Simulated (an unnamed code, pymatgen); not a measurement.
**Powder patterns of Li2Cu with pymatgen**

Aim: the powder lines of Li2Cu, from the structure by a short script. A made-up structure: cell and coordinates come from a PBE relaxation of a made-up starting structure.

Library: pymatgen 2026.9.24; kinematic powder X-ray diffraction, neutral independent atoms without anomalous dispersion, Lorentz-polarisation factor of an unpolarised beam without monochromator.

## Run 1: Cu Kα (mean) X-rays, λ = 1.54184 Å

Contents of sample.cif:

```cif
data_sample
_cell_length_a 6.21998
_cell_length_b 6.21998
_cell_length_c 4.95105
_cell_angle_alpha 90.0000
_cell_angle_beta 90.0000
_cell_angle_gamma 90.0000
_space_group_name_H-M_alt 'I4/mcm'
_space_group_IT_number 140
loop_
_space_group_symop_operation_xyz
  'x,y,z'
  '-x,-y,-z'
  '-y,x,z'
  'y,-x,-z'
  '-x,-y,z'
  'x,y,-z'
  'y,-x,z'
  '-y,x,-z'
  'x,-y,-z+1/2'
  '-x,y,z+1/2'
  '-y,-x,-z+1/2'
  'y,x,z+1/2'
  '-x,y,-z+1/2'
  'x,-y,z+1/2'
  'y,x,-z+1/2'
  '-y,-x,z+1/2'
  'x+1/2,y+1/2,z+1/2'
  '-x+1/2,-y+1/2,-z+1/2'
  '-y+1/2,x+1/2,z+1/2'
  'y+1/2,-x+1/2,-z+1/2'
  '-x+1/2,-y+1/2,z+1/2'
  'x+1/2,y+1/2,-z+1/2'
  'y+1/2,-x+1/2,z+1/2'
  '-y+1/2,x+1/2,-z+1/2'
  'x+1/2,-y+1/2,-z'
  '-x+1/2,y+1/2,z'
  '-y+1/2,-x+1/2,-z'
  'y+1/2,x+1/2,z'
  '-x+1/2,y+1/2,-z'
  'x+1/2,-y+1/2,z'
  'y+1/2,x+1/2,-z'
  '-y+1/2,-x+1/2,z'
loop_
_atom_site_label
_atom_site_type_symbol
_atom_site_fract_x
_atom_site_fract_y
_atom_site_fract_z
_atom_site_occupancy
  Cu1 Cu 0.000000 0.000000 0.250000 1
  Li1 Li 0.16689 0.33311 0.000000 1
```

Contents of run.py:

```python
from pymatgen.analysis.diffraction.xrd import XRDCalculator
from pymatgen.core import Structure

s = Structure.from_file("sample.cif")
print(s.composition.formula, "|", len(s), "sites | density %.3f g/cm^3" % s.density)
calc = XRDCalculator(wavelength="CuKa")
pat = calc.get_pattern(s, two_theta_range=(0, 85))
from math import pi
print("  2theta        Q        d        I  hkl")
for tt, d, i, hkls in zip(pat.x, pat.d_hkls, pat.y, pat.hkls):
    if i >= 0.1:
        print(f"{tt:8.3f} {2 * pi / d:8.4f} {d:8.4f} {i:8.2f}  " + " ".join("(" + " ".join(map(str, h["hkl"])) + ")x%d" % h["multiplicity"] for h in hkls))
```

```console
$ python run.py
```

```text
Li8 Cu4 | 12 sites | density 2.685 g/cm^3
  2theta        Q        d        I  hkl
  20.190   1.4286   4.3982   100.00  (1 1 0)x4
  28.705   2.0203   3.1100    39.05  (2 0 0)x4
  36.289   2.5381   2.4755     8.82  (0 0 2)x2
  37.071   2.5909   2.4251     1.11  (2 1 1)x16
  41.043   2.8572   2.1991    18.29  (2 2 0)x4
  41.876   2.9125   2.1573    34.43  (1 1 2)x8
  46.151   3.1944   1.9669    27.52  (3 1 0)x8
  46.910   3.2440   1.9368    26.19  (2 0 2)x8
  55.927   3.8217   1.6441    11.90  (2 2 2)x8
  59.441   4.0406   1.5550     4.49  (4 0 0)x4
  60.079   4.0800   1.5400    17.31  (3 1 2)x16
  63.450   4.2858   1.4661     3.03  (3 3 0)x4
  64.583   4.3541   1.4431     0.22  (4 1 1)x16
  65.797   4.4268   1.4193     0.21  (2 1 3)x16
  67.323   4.5176   1.3908     7.55  (4 2 0)x8
  71.672   4.7717   1.3168     6.64  (4 0 2)x8
  75.344   4.9809   1.2614     6.53  (3 3 2)x8
  77.047   5.0762   1.2378     1.53  (0 0 4)x2
  78.393   5.1508   1.2198     4.03  (5 1 0)x8
  78.956   5.1818   1.2126     7.91  (4 2 2)x16
  80.636   5.2734   1.1915     3.73  (1 1 4)x8
  84.188   5.4635   1.1500     3.07  (2 0 4)x8
```

Run time: 1.1 s on 4 threads of Arm Neoverse V2, on a shared host, peak memory 0.18 GiB.

22 lines are printed; the strongest is 110 at 20.19° (d = 4.398 Å).

## Run 2

File run.py:

```python
from pymatgen.analysis.diffraction.xrd import XRDCalculator
from pymatgen.core import Structure

s = Structure.from_file("sample.cif")
print(s.composition.formula, "|", len(s), "sites | density %.3f g/cm^3" % s.density)
calc = XRDCalculator(wavelength=8.048, debye_waller_factors={"Cu": 0.47, "Li": 0.71})
pat = calc.get_pattern(s, two_theta_range=(5, 90))
print("2theta      d       I   hkl x multiplicity")
for tt, d, i, hkls in zip(pat.x, pat.d_hkls, pat.y, pat.hkls):
    if i >= 2:
        print("%7.3f %7.4f %7.2f  " % (tt, d, i) + " ".join("(" + " ".join(map(str, h["hkl"])) + ")x%d" % h["multiplicity"] for h in hkls))
```

```console
$ python run.py
```

```text
Li8 Cu4 | 12 sites | density 2.685 g/cm^3
2theta      d       I   hkl x multiplicity
 80.624  6.2200  100.00  (1 0 0)x4
```

It took 1.1 s on 4 threads of Arm Neoverse V2 (shared host), peak memory 0.18 GiB.

What went wrong?

The fault: photon energy in keV typed as the wavelength. 8.048 keV is λ = 12.398/8.048 = 1.5406 Å. At λ = 8.048 Å only planes with d > λ/2 = 4.02 Å can diffract. This output isn't the pattern of the compound under the conditions meant.

## Run 3: Cu Kα (mean) X-rays, λ = 1.54184 Å

File sample.cif:

```cif
data_sample
_cell_length_a 6.21998
_cell_length_b 6.22006
_cell_length_c 4.95111
_cell_angle_alpha 89.4270
_cell_angle_beta 90.0000
_cell_angle_gamma 90.0000
_space_group_name_H-M_alt 'P 1'
_space_group_IT_number 1
loop_
_space_group_symop_operation_xyz
  'x,y,z'
loop_
_atom_site_label
_atom_site_type_symbol
_atom_site_fract_x
_atom_site_fract_y
_atom_site_fract_z
_atom_site_occupancy
  Cu1 Cu 0.000000 0.000000 0.250000 1
  Cu2 Cu 0.000000 0.000000 0.750000 1
  Cu3 Cu 0.500000 0.500000 0.750000 1
  Cu4 Cu 0.500000 0.500000 0.250000 1
  Li1 Li 0.16689 0.33311 0.000000 1
  Li2 Li 0.83311 0.33311 0.500000 1
  Li3 Li 0.83311 0.66689 0.000000 1
  Li4 Li 0.16689 0.66689 0.500000 1
  Li5 Li 0.66689 0.83311 0.500000 1
  Li6 Li 0.33311 0.83311 0.000000 1
  Li7 Li 0.33311 0.16689 0.500000 1
  Li8 Li 0.66689 0.16689 0.000000 1
```

run.py:

```python
from pymatgen.analysis.diffraction.xrd import XRDCalculator
from pymatgen.core import Structure

s = Structure.from_file("sample.cif")
print(s.composition.formula, "|", len(s), "sites | density %.3f g/cm^3" % s.density)
calc = XRDCalculator(wavelength="CuKa")
pat = calc.get_pattern(s, two_theta_range=(0, 85))
from math import pi
print("  2theta        Q        d        I  hkl")
for tt, d, i, hkls in zip(pat.x, pat.d_hkls, pat.y, pat.hkls):
    if i >= 0.1:
        print(f"{tt:8.3f} {2 * pi / d:8.4f} {d:8.4f} {i:8.2f}  " + " ".join("(" + " ".join(map(str, h["hkl"])) + ")x%d" % h["multiplicity"] for h in hkls))
```

```console
$ python run.py
```

```text
Li8 Cu4 | 12 sites | density 2.685 g/cm^3
  2theta        Q        d        I  hkl
  20.190   1.4286   4.3981   100.00  (1 1 0)x4
  28.705   2.0203   3.1100    19.52  (2 0 0)x2
  28.706   2.0204   3.1099    19.52  (0 2 0)x2
  36.291   2.5382   2.4754     8.82  (0 0 2)x2
  36.925   2.5810   2.4344     0.28  (1 2 1)x4
  36.998   2.5860   2.4297     0.28  (2 1 1)x4
  37.145   2.5959   2.4205     0.28  (2 1 -1)x4
  37.218   2.6008   2.4158     0.27  (1 2 -1)x4
  41.044   2.8572   2.1991    18.29  (2 2 0)x4
  41.745   2.9038   2.1638    17.38  (1 1 2)x4
  42.010   2.9214   2.1507    17.05  (1 1 -2)x4
  46.151   3.1944   1.9669    13.76  (3 1 0)x4
  46.152   3.1945   1.9669    13.76  (1 3 0)x4
  46.669   3.2283   1.9463     6.65  (0 2 2)x2
  46.911   3.2441   1.9368    13.09  (2 0 2)x4
  47.154   3.2599   1.9274     6.44  (0 2 -2)x2
  55.715   3.8084   1.6498     6.02  (2 2 2)x4
  56.142   3.8352   1.6383     5.87  (2 2 -2)x4
  59.441   4.0406   1.5550     2.24  (4 0 0)x2
  59.444   4.0408   1.5549     2.24  (0 4 0)x2
  59.775   4.0612   1.5471     4.40  (1 3 2)x4
  59.978   4.0738   1.5424     4.35  (3 1 2)x4
  60.182   4.0863   1.5376     4.30  (3 1 -2)x4
  60.387   4.0989   1.5329     4.26  (1 3 -2)x4
  63.451   4.2858   1.4660     3.03  (3 3 0)x4
  67.324   4.5176   1.3908     3.77  (4 2 0)x4
  67.326   4.5177   1.3908     3.77  (2 4 0)x4
  71.301   4.7503   1.3227     1.69  (0 4 2)x2
  71.672   4.7717   1.3168     3.32  (4 0 2)x4
  72.047   4.7933   1.3108     1.63  (0 4 -2)x2
  75.072   4.9656   1.2653     3.30  (3 3 2)x4
  75.620   4.9965   1.2575     3.23  (3 3 -2)x4
[... 12 lines left out ...]
```

Run time: 1.1 s on 4 threads of Arm Neoverse V2, with other jobs on the host, peak memory 0.18 GiB.

44 lines are printed; the strongest is 110 at 20.19° (d = 4.398 Å), with strain component yz (engineering shear), fractional coordinates held, strain = 0.01.

## Run 4: Cu Kα (mean) X-rays, λ = 1.54184 Å

Changes to sample.cif:

```diff
@@ -3,3 +3,3 @@
-_cell_length_b 6.22006
-_cell_length_c 4.95111
-_cell_angle_alpha 89.4270
+_cell_length_b 6.22068
+_cell_length_c 4.95160
+_cell_angle_alpha 88.2813
```

```console
$ python run.py
```

```text
Li8 Cu4 | 12 sites | density 2.686 g/cm^3
  2theta        Q        d        I  hkl
  20.193   1.4288   4.3974   100.00  (1 1 0)x4
  28.705   2.0203   3.1100    19.53  (2 0 0)x2
  28.715   2.0210   3.1089    19.51  (0 2 0)x2
  36.302   2.5390   2.4747     8.82  (0 0 2)x2
  36.639   2.5618   2.4527     0.29  (1 2 1)x4
  36.855   2.5763   2.4388     0.28  (2 1 1)x4
  37.295   2.6060   2.4110     0.27  (2 1 -1)x4
  37.520   2.6211   2.3971     0.27  (1 2 -1)x4
  41.051   2.8577   2.1987    18.29  (2 2 0)x4
  41.490   2.8869   2.1765    17.70  (1 1 2)x4
  42.285   2.9397   2.1374    16.73  (1 1 -2)x4
  46.152   3.1945   1.9669    13.76  (3 1 0)x4
  46.165   3.1954   1.9663    13.75  (1 3 0)x4
  46.196   3.1974   1.9651     6.87  (0 2 2)x2
  46.920   3.2447   1.9364    13.09  (2 0 2)x4
  47.650   3.2922   1.9085     6.24  (0 2 -2)x2
  55.298   3.7822   1.6613     6.18  (2 2 2)x4
  56.580   3.8627   1.6266     5.73  (2 2 -2)x4
  59.177   4.0243   1.5613     4.55  (1 3 2)x4
  59.441   4.0406   1.5550     2.25  (4 0 0)x2
  59.463   4.0420   1.5545     2.24  (0 4 0)x2
  59.782   4.0617   1.5469     4.40  (3 1 2)x4
  60.395   4.0994   1.5327     4.26  (3 1 -2)x4
  61.015   4.1375   1.5186     4.11  (1 3 -2)x4
  63.462   4.2865   1.4658     3.03  (3 3 0)x4
  67.329   4.5179   1.3907     3.78  (4 2 0)x4
  67.344   4.5188   1.3905     3.77  (2 4 0)x4
  70.577   4.7084   1.3345     1.74  (0 4 2)x2
  71.680   4.7721   1.3166     3.32  (4 0 2)x4
  72.815   4.8373   1.2989     1.58  (0 4 -2)x2
  74.538   4.9354   1.2731     3.38  (3 3 2)x4
  76.184   5.0281   1.2496     3.16  (3 3 -2)x4
[... 11 lines left out ...]
```

Run time: 1.1 s on 4 threads of Arm Neoverse V2, with other jobs on the host, peak memory 0.18 GiB.

43 lines are printed; the strongest is 110 at 20.19° (d = 4.397 Å), with strain component yz (engineering shear), fractional coordinates held, strain = 0.03.

## Run 5: Cu Kα (mean) X-rays, λ = 1.54184 Å

File sample.cif:

```cif
data_sample
_cell_length_a 6.28218
_cell_length_b 6.28218
_cell_length_c 5.00056
_cell_angle_alpha 90.0000
_cell_angle_beta 90.0000
_cell_angle_gamma 90.0000
_space_group_name_H-M_alt 'I4/mcm'
_space_group_IT_number 140
loop_
_space_group_symop_operation_xyz
  'x,y,z'
  '-x,-y,-z'
  '-y,x,z'
  'y,-x,-z'
  '-x,-y,z'
  'x,y,-z'
  'y,-x,z'
  '-y,x,-z'
  'x,-y,-z+1/2'
  '-x,y,z+1/2'
  '-y,-x,-z+1/2'
  'y,x,z+1/2'
  '-x,y,-z+1/2'
  'x,-y,z+1/2'
  'y,x,-z+1/2'
  '-y,-x,z+1/2'
  'x+1/2,y+1/2,z+1/2'
  '-x+1/2,-y+1/2,-z+1/2'
  '-y+1/2,x+1/2,z+1/2'
  'y+1/2,-x+1/2,-z+1/2'
  '-x+1/2,-y+1/2,z+1/2'
  'x+1/2,y+1/2,-z+1/2'
  'y+1/2,-x+1/2,z+1/2'
  '-y+1/2,x+1/2,-z+1/2'
  'x+1/2,-y+1/2,-z'
  '-x+1/2,y+1/2,z'
  '-y+1/2,-x+1/2,-z'
  'y+1/2,x+1/2,z'
  '-x+1/2,y+1/2,-z'
  'x+1/2,-y+1/2,z'
  'y+1/2,x+1/2,-z'
  '-y+1/2,-x+1/2,z'
loop_
_atom_site_label
_atom_site_type_symbol
_atom_site_fract_x
_atom_site_fract_y
_atom_site_fract_z
_atom_site_occupancy
  Cu1 Cu 0.000000 0.000000 0.250000 1
  Li1 Li 0.16689 0.33311 0.000000 1
```

```console
$ python run.py
```

```text
Li8 Cu4 | 12 sites | density 2.606 g/cm^3
  2theta        Q        d        I  hkl
  19.988   1.4144   4.4422   100.00  (1 1 0)x4
  28.415   2.0003   3.1411    39.15  (2 0 0)x4
  35.918   2.5130   2.5003     8.87  (0 0 2)x2
  36.691   2.5652   2.4494     1.12  (2 1 1)x16
  40.619   2.8289   2.2211    18.42  (2 2 0)x4
  41.442   2.8837   2.1789    34.69  (1 1 2)x8
  45.668   3.1628   1.9866    27.76  (3 1 0)x8
  46.418   3.2119   1.9562    26.43  (2 0 2)x8
  55.325   3.7839   1.6605    12.04  (2 2 2)x8
  58.794   4.0006   1.5705     4.55  (4 0 0)x4
  59.424   4.0396   1.5554    17.54  (3 1 2)x16
  62.750   4.2433   1.4807     3.07  (3 3 0)x4
  63.867   4.3109   1.4575     0.22  (4 1 1)x16
  65.065   4.3830   1.4335     0.21  (2 1 3)x16
  66.569   4.4729   1.4047     7.65  (4 2 0)x8
  70.854   4.7244   1.3299     6.72  (4 0 2)x8
  74.470   4.9316   1.2741     6.61  (3 3 2)x8
  76.146   5.0260   1.2501     1.54  (0 0 4)x2
  77.471   5.0998   1.2320     4.08  (5 1 0)x8
  78.024   5.1305   1.2247     8.00  (4 2 2)x16
  79.676   5.2212   1.2034     3.77  (1 1 4)x8
  83.167   5.4094   1.1615     3.09  (2 0 4)x8
```

It took 1.1 s on 4 threads of Arm Neoverse V2, with other jobs on the host, peak memory 0.18 GiB.

22 lines are printed; the strongest is 110 at 19.99° (d = 4.442 Å), with all axes scaled by 1.01.

**Reading.** The cell of run 1 is tetragonal, I4/mcm. All indices obey h+k+l=2n, so the lattice is body-centred (I). Further conditions: 0kl: l=2n (conditions on zones mark glide planes, those on rows screw axes). Absences alone leave I4cm, I-4c2 and I4/mcm; intensities must choose among them.

[Logs are printed without paths, hosts, clocks, repeated set-up lines and the standing remarks that a program may print on its own settings, such as how far it seeks lower states.]

[A formula made up here can match a known compound.]
